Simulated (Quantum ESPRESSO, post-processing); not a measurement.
# puckered GeS, 1 layer, stepped through strain along the second axis, part 7 of 7

Wanted: a table for puckered GeS, 1 layer against strain along the second axis, and what can be fitted to it.

Quantum ESPRESSO 7.5; plane-wave DFT, PBE, GBRV ultrasoft pseudopotentials.

So far. Step 3 (Relaxation with pw.x, -4 %): The relaxation lowers the energy by 1 meV an atom. Step 6 (Bands along a path, -4 %): Along this path the valence top lies near X and the conduction bottom near Y.

### 11. Relaxing the ions, 4 %

Input file m8.relax.in:

```
&control
  prefix = 'm8.relax'
  outdir = './out'
  pseudo_dir = './pseudo'
  nstep = 40
  forc_conv_thr = 0.0003
  calculation = 'relax'
  tstress = .true.
/
&system
  ibrav = 0
  nat = 4
  ntyp = 2
  ecutwfc = 50
  ecutrho = 250
  occupations = 'smearing'
  smearing = 'fd'
  degauss = 0.002
/
&electrons
  conv_thr = 1e-09
  mixing_beta = 0.4
  electron_maxstep = 120
  mixing_mode = 'plain'
/
&ions
/
ATOMIC_SPECIES
  Ge  72.6300  ge_pbe_v1.4.uspp.F.UPF
  S   32.0600  s_pbe_v1.4.uspp.F.UPF
CELL_PARAMETERS angstrom
  4.51461824500000 0.00000000000000 0.00000000000000
  0.00000000000000 3.78600873248000 0.00000000000000
  0.00000000000000 0.00000000000000 17.44000000000000
ATOMIC_POSITIONS crystal
  Ge  0.068135627500 0.000000000000 0.426337155400
  S   0.431864372500 0.500000000000 0.439249835700
  S   0.931864372500 0.000000000000 0.560750164300
  Ge  0.568135627500 0.500000000000 0.573662844600
K_POINTS automatic
  8 8 1 0 0 0
```

Launch:

```sh
$ OMP_NUM_THREADS=1 mpirun -n 4 pw.x -nk 4 -in m8.relax.in > m8.relax.out
```

The log of the run:

```text
[banner, memory and clock lines left out]
Program PWSCF v.7.5 starts
[...]
Message from routine setup:
[...]
number of electrons       =        40.00
     number of Kohn-Sham states=           24
     kinetic-energy cutoff     =      50.0000  Ry
     charge density cutoff     =     250.0000  Ry
[...]
number of k points=    25  Fermi-Dirac smearing, width (Ry)=  0.0020
[...]
Dense  grid:   134091 G-vectors     FFT dimensions: (  48,  40, 180)
[...]
negative rho (up, down):  1.704E-04 0.000E+00
     Starting wfcs are   26 randomized atomic wfcs
[...]
negative rho (up, down):  2.202E-04 0.000E+00
[...]
estimated scf accuracy    <       0.16019160 Ry
[...]
negative rho (up, down):  2.602E-04 0.000E+00
[...]
estimated scf accuracy    <       0.01646104 Ry
[...]
negative rho (up, down):  3.115E-04 0.000E+00
[...]
estimated scf accuracy    <       0.00431435 Ry
[...]
negative rho (up, down):  3.316E-04 0.000E+00
[...]
estimated scf accuracy    <       0.00029398 Ry
[...]
negative rho (up, down):  3.390E-04 0.000E+00
[...]
estimated scf accuracy    <       0.00002321 Ry
[...]
negative rho (up, down):  3.436E-04 0.000E+00
[...]
estimated scf accuracy    <       0.00000144 Ry
[...]
negative rho (up, down):  3.463E-04 0.000E+00
[...]
estimated scf accuracy    <       0.00000043 Ry
[...]
negative rho (up, down):  3.479E-04 0.000E+00
[...]
estimated scf accuracy    <       0.00000012 Ry
[...]
negative rho (up, down):  3.490E-04 0.000E+00
[...]
estimated scf accuracy    <       0.00000001 Ry
[...]
negative rho (up, down):  3.496E-04 0.000E+00
[...]
estimated scf accuracy    <          2.6E-09 Ry
[...]
negative rho (up, down):  3.507E-04 0.000E+00
[...]
the Fermi energy is    -0.6054 ev
!    total energy              =    -475.56393178 Ry
     estimated scf accuracy    <          1.6E-10 Ry
     smearing contrib. (-TS)   =      -0.00000000 Ry
     internal energy E=F+TS    =    -475.56393178 Ry
[...]
one-electron contribution =   -1285.00735447 Ry
     hartree contribution      =     661.42412970 Ry
     xc contribution           =    -133.19364257 Ry
     ewald contribution        =     281.21293555 Ry
     convergence has been achieved in  11 iterations
     negative rho (up, down):  3.507E-04 0.000E+00
[...]
Total force =     0.011636     Total SCF correction =     0.000040
[...]
negative rho (up, down):  3.507E-04 0.000E+00
[...]
negative rho (up, down):  3.533E-04 0.000E+00
[...]
negative rho (up, down):  3.527E-04 0.000E+00
[...]
estimated scf accuracy    <       0.00000725 Ry
[...]
negative rho (up, down):  3.525E-04 0.000E+00
[...]
estimated scf accuracy    <       0.00000102 Ry
[...]
negative rho (up, down):  3.521E-04 0.000E+00
[...]
estimated scf accuracy    <       0.00000022 Ry
[...]
negative rho (up, down):  3.520E-04 0.000E+00
[...]
estimated scf accuracy    <       0.00000002 Ry
[...]
negative rho (up, down):  3.520E-04 0.000E+00
[...]
estimated scf accuracy    <          4.6E-09 Ry
[...]
negative rho (up, down):  3.520E-04 0.000E+00
[...]
the Fermi energy is    -0.6022 ev
!    total energy              =    -475.56405393 Ry
     estimated scf accuracy    <          5.5E-10 Ry
     smearing contrib. (-TS)   =      -0.00000000 Ry
     internal energy E=F+TS    =    -475.56405393 Ry
[...]
one-electron contribution =   -1286.14627121 Ry
     hartree contribution      =     661.98895563 Ry
     xc contribution           =    -133.19806801 Ry
     ewald contribution        =     281.79132966 Ry
     convergence has been achieved in   6 iterations
     negative rho (up, down):  3.520E-04 0.000E+00
[...]
Total force =     0.009249     Total SCF correction =     0.000143
[...]
negative rho (up, down):  3.520E-04 0.000E+00
[...]
negative rho (up, down):  3.550E-04 0.000E+00
[...]
negative rho (up, down):  3.544E-04 0.000E+00
[...]
estimated scf accuracy    <       0.00000880 Ry
[...]
negative rho (up, down):  3.541E-04 0.000E+00
[...]
estimated scf accuracy    <       0.00000124 Ry
[...]
negative rho (up, down):  3.538E-04 0.000E+00
[...]
estimated scf accuracy    <       0.00000027 Ry
[...]
negative rho (up, down):  3.536E-04 0.000E+00
[...]
estimated scf accuracy    <       0.00000002 Ry
[...]
negative rho (up, down):  3.536E-04 0.000E+00
[...]
estimated scf accuracy    <          5.5E-09 Ry
[...]
negative rho (up, down):  3.536E-04 0.000E+00
[...]
estimated scf accuracy    <          7.2E-10 Ry
[...]
negative rho (up, down):  3.537E-04 0.000E+00
[...]
estimated scf accuracy    <          1.6E-10 Ry
[...]
negative rho (up, down):  3.537E-04 0.000E+00
[...]
estimated scf accuracy    <          7.8E-11 Ry
[...]
negative rho (up, down):  3.537E-04 0.000E+00
[...]
the Fermi energy is    -0.5985 ev
!    total energy              =    -475.56415693 Ry
     estimated scf accuracy    <          6.1E-12 Ry
     smearing contrib. (-TS)   =      -0.00000000 Ry
     internal energy E=F+TS    =    -475.56415693 Ry
[...]
one-electron contribution =   -1287.39035672 Ry
     hartree contribution      =     662.60566194 Ry
     xc contribution           =    -133.20289637 Ry
     ewald contribution        =     282.42343422 Ry
     convergence has been achieved in   9 iterations
     negative rho (up, down):  3.537E-04 0.000E+00
[...]
Total force =     0.006762     Total SCF correction =     0.000017
[...]
negative rho (up, down):  3.537E-04 0.000E+00
[...]
negative rho (up, down):  3.580E-04 0.000E+00
[...]
negative rho (up, down):  3.571E-04 0.000E+00
[...]
estimated scf accuracy    <       0.00001912 Ry
[...]
negative rho (up, down):  3.568E-04 0.000E+00
[...]
estimated scf accuracy    <       0.00000269 Ry
[...]
negative rho (up, down):  3.563E-04 0.000E+00
[...]
estimated scf accuracy    <       0.00000058 Ry
[...]
negative rho (up, down):  3.562E-04 0.000E+00
[...]
estimated scf accuracy    <       0.00000005 Ry
[...]
negative rho (up, down):  3.562E-04 0.000E+00
[...]
estimated scf accuracy    <       0.00000001 Ry
[...]
negative rho (up, down):  3.562E-04 0.000E+00
[...]
estimated scf accuracy    <          1.7E-09 Ry
[...]
negative rho (up, down):  3.562E-04 0.000E+00
[...]
estimated scf accuracy    <          2.3E-10 Ry
[...]
negative rho (up, down):  3.562E-04 0.000E+00
[...]
estimated scf accuracy    <          3.0E-10 Ry
[...]
negative rho (up, down):  3.563E-04 0.000E+00
[...]
the Fermi energy is    -0.5928 ev
!    total energy              =    -475.56424933 Ry
     estimated scf accuracy    <          9.2E-12 Ry
     smearing contrib. (-TS)   =      -0.00000000 Ry
     internal energy E=F+TS    =    -475.56424933 Ry
[...]
one-electron contribution =   -1289.24755311 Ry
     hartree contribution      =     663.52631948 Ry
     xc contribution           =    -133.21011220 Ry
     ewald contribution        =     283.36709650 Ry
     convergence has been achieved in   9 iterations
     negative rho (up, down):  3.563E-04 0.000E+00
[...]
Total force =     0.002912     Total SCF correction =     0.000021
[...]
negative rho (up, down):  3.563E-04 0.000E+00
[...]
negative rho (up, down):  3.597E-04 0.000E+00
[...]
negative rho (up, down):  3.591E-04 0.000E+00
[...]
estimated scf accuracy    <       0.00001087 Ry
[...]
negative rho (up, down):  3.589E-04 0.000E+00
[...]
estimated scf accuracy    <       0.00000153 Ry
[...]
negative rho (up, down):  3.584E-04 0.000E+00
[...]
estimated scf accuracy    <       0.00000033 Ry
[...]
negative rho (up, down):  3.583E-04 0.000E+00
[...]
estimated scf accuracy    <       0.00000003 Ry
[...]
negative rho (up, down):  3.583E-04 0.000E+00
[...]
estimated scf accuracy    <          7.2E-09 Ry
[...]
negative rho (up, down):  3.583E-04 0.000E+00
[...]
estimated scf accuracy    <          9.8E-10 Ry
[...]
negative rho (up, down):  3.584E-04 0.000E+00
[...]
estimated scf accuracy    <          2.0E-10 Ry
[...]
negative rho (up, down):  3.584E-04 0.000E+00
[...]
estimated scf accuracy    <          9.1E-11 Ry
[...]
negative rho (up, down):  3.584E-04 0.000E+00
[...]
the Fermi energy is    -0.5880 ev
!    total energy              =    -475.56427025 Ry
     estimated scf accuracy    <          8.8E-12 Ry
     smearing contrib. (-TS)   =      -0.00000000 Ry
     internal energy E=F+TS    =    -475.56427025 Ry
[...]
one-electron contribution =   -1290.64080585 Ry
     hartree contribution      =     664.21686412 Ry
     xc contribution           =    -133.21550621 Ry
     ewald contribution        =     284.07517769 Ry
     convergence has been achieved in   9 iterations
     negative rho (up, down):  3.584E-04 0.000E+00
[...]
Total force =     0.000423     Total SCF correction =     0.000020
[...]
negative rho (up, down):  3.584E-04 0.000E+00
[...]
```

Wall time 3.7 min (4 MPI ranks of Arm Neoverse V1, shared host); peak memory 0.98 GiB.

Step by step:

```
step  energy less that of the first step (eV)  largest force (eV/Å)
   1                                   0.0000                0.1757
   2                                  -0.0017                0.1397
   3                                  -0.0031                0.1029
   4                                  -0.0043                0.0453
   5                                  -0.0046                0.0073
```

The atoms that moved most (Å):

```
atom      dx     dy      dz  length
 Ge4   0.011  0.000  -0.014   0.018
 Ge1   0.011  0.000   0.014   0.018
  S2  -0.011  0.000   0.005   0.012
  S3  -0.011  0.000  -0.005   0.012
```

The relaxed structure:

```xyz
4
Lattice="4.5146 0.0000 0.0000 0.0000 3.7860 0.0000 0.0000 0.0000 17.4400" Properties=species:S:1:pos:R:3
Ge    0.3184    0.0000    7.4498
S     1.9389    1.8930    7.6654
S     4.1962    0.0000    9.7746
Ge    2.5757    1.8930    9.9902
```

The relaxation lowers the energy by 1 meV an atom.

This step gave:

```
free energy  : -6470.3815 eV
Fermi energy : -0.588 eV
```

### 12. SCF with pw.x, 4 %

Input file m8.scf.in:

```
&control
  prefix = 'm8.scf'
  outdir = './out'
  pseudo_dir = './pseudo'
  calculation = 'scf'
  tprnfor = .true.
/
&system
  ibrav = 0
  nat = 4
  ntyp = 2
  ecutwfc = 40
  ecutrho = 200
  occupations = 'smearing'
  smearing = 'fd'
  degauss = 0.002
  nbnd = 24
/
&electrons
  conv_thr = 1e-09
  mixing_beta = 0.4
  electron_maxstep = 120
  mixing_mode = 'plain'
/
ATOMIC_SPECIES
  Ge  72.6300  ge_pbe_v1.4.uspp.F.UPF
  S   32.0600  s_pbe_v1.4.uspp.F.UPF
CELL_PARAMETERS angstrom
  4.51461824500000 0.00000000000000 0.00000000000000
  0.00000000000000 3.78600873248000 0.00000000000000
  0.00000000000000 0.00000000000000 17.44000000000000
ATOMIC_POSITIONS crystal
  Ge  0.070534704400 0.000000000000 0.427167678500
  S   0.429465295600 0.500000000000 0.439531234900
  S   0.929465295600 0.000000000000 0.560468765100
  Ge  0.570534704400 0.500000000000 0.572832321500
K_POINTS automatic
  8 8 1 0 0 0
```

Launch:

```sh
$ OMP_NUM_THREADS=1 mpirun -n 4 pw.x -nk 4 -in m8.scf.in > m8.scf.out
```

The log of the run:

```text
[banner, memory and clock lines left out]
Program PWSCF v.7.5 starts
[...]
Message from routine setup:
[...]
number of electrons       =        40.00
     number of Kohn-Sham states=           24
     kinetic-energy cutoff     =      40.0000  Ry
     charge density cutoff     =     200.0000  Ry
[...]
number of k points=    25  Fermi-Dirac smearing, width (Ry)=  0.0020
[...]
Dense  grid:    96031 G-vectors     FFT dimensions: (  40,  36, 150)
[...]
negative rho (up, down):  2.508E-04 0.000E+00
     Starting wfcs are   26 randomized atomic wfcs
[...]
negative rho (up, down):  1.189E-04 0.000E+00
[...]
estimated scf accuracy    <       0.15451883 Ry
[...]
negative rho (up, down):  4.721E-05 0.000E+00
[...]
estimated scf accuracy    <       0.01602333 Ry
[...]
negative rho (up, down):  8.421E-05 0.000E+00
[...]
estimated scf accuracy    <       0.00424078 Ry
[...]
negative rho (up, down):  7.081E-05 0.000E+00
[...]
estimated scf accuracy    <       0.00027164 Ry
[...]
negative rho (up, down):  5.841E-05 0.000E+00
[...]
estimated scf accuracy    <       0.00002319 Ry
[...]
negative rho (up, down):  5.548E-05 0.000E+00
[...]
estimated scf accuracy    <       0.00000139 Ry
[...]
negative rho (up, down):  5.662E-05 0.000E+00
[...]
estimated scf accuracy    <       0.00000042 Ry
[...]
negative rho (up, down):  5.851E-05 0.000E+00
[...]
estimated scf accuracy    <       0.00000012 Ry
[...]
negative rho (up, down):  6.005E-05 0.000E+00
[...]
estimated scf accuracy    <       0.00000002 Ry
[...]
negative rho (up, down):  6.116E-05 0.000E+00
[...]
estimated scf accuracy    <          5.8E-09 Ry
[...]
negative rho (up, down):  6.303E-05 0.000E+00
[...]
the Fermi energy is    -0.5875 ev
!    total energy              =    -475.56342636 Ry
     estimated scf accuracy    <          6.9E-10 Ry
     smearing contrib. (-TS)   =      -0.00000000 Ry
     internal energy E=F+TS    =    -475.56342636 Ry
[...]
one-electron contribution =   -1290.64220535 Ry
     hartree contribution      =     664.22016463 Ry
     xc contribution           =    -133.21656325 Ry
     ewald contribution        =     284.07517760 Ry
     convergence has been achieved in  11 iterations
     negative rho (up, down):  6.303E-05 0.000E+00
[...]
Total force =     0.000535     Total SCF correction =     0.000100
[...]
```

The job ended after 36 s (4 MPI ranks; peak memory 0.58 GiB; 2.4 min of CPU time).

Numbers from this step:

```
free energy                          : -6470.3700 eV
Fermi energy                         : -0.5875 eV
valence top, on the run's zero       : -1.765 eV
conduction bottom, on the run's zero : 0.1264 eV
gap by band count                    : 1.892 eV
```

### 13. The series side by side

The series in one table, energies over the lowest:

```
strain along the second axis  energy (eV)  gap along the path (eV)  upper vacuum level over the valence top of the mesh (eV)  lower vacuum level over that top (eV)
                        -4 %       0.0405                     1.51                                                     4.987                                  4.987
                        -3 %       0.0224                    1.581                                                     5.021                                  5.021
                        -2 %       0.0099                    1.652                                                     5.058                                  5.058
                        -1 %       0.0026                    1.726                                                     5.098                                  5.098
                         0 %       0.0000                    1.777                                                     5.118                                  5.118
                         1 %       0.0019                    1.819                                                     5.128                                  5.128
                         2 %       0.0078                     1.86                                                     5.139                                  5.139
                         3 %       0.0175                    1.903                                                     5.152                                  5.152
                         4 %       0.0307                    1.892                                                     5.167                                  5.167
```

### 14. The arithmetic

A parabola through the energies within ±2 % has E = 22.07 eV × ε² -0.049 eV × ε; for the curvature, over A = 16.435 Å² this is 22.07 × 2/16.435 × 16.02 = 43 N/m.

### 15. Results

```
in-plane stiffness along the strain                                     : 43 N/m
gap along the path, at -4 % and at 4 %                                  : 1.51, 1.89 eV
upper vacuum level over the valence top of the mesh, at -4 % and at 4 % : 4.99, 5.17 eV
lower vacuum level over that top, at -4 % and at 4 %                    : 4.99, 5.17 eV
```

**Reading.** The series holds 9 members; in-plane stiffness along the strain: 43 N/m (PBE, GBRV ultrasoft). The energy is lowest near zero strain. From -4 % to 4 % the gap along the path goes from 1.51 to 1.89 eV by way of 1.90 at 3 %. From -4 % to 4 % the upper vacuum level over the valence top of the mesh rises from 4.99 to 5.17 eV. From -4 % to 4 % the lower vacuum level over that top rises from 4.99 to 5.17 eV. Semilocal gaps are too small; the 1×1 cell can't ripple over many cells under compression as a free sheet would. No spin-orbit coupling.

[Logs are printed without paths, hosts, clocks, repeated set-up lines and the standing remarks that a program may print on its own settings, such as how far it seeks lower states.]

[Hosts, paths, dates, database ids (printed as entryN), source tags and the programs' standing remarks are cut or masked in the printed files.]

[Maps of the electrostatic potential energy from the unnamed code leave out the sawtooth potential of an applied field or a dipole correction, so their vacuum need not be flat; planar profiles and work functions include it.]
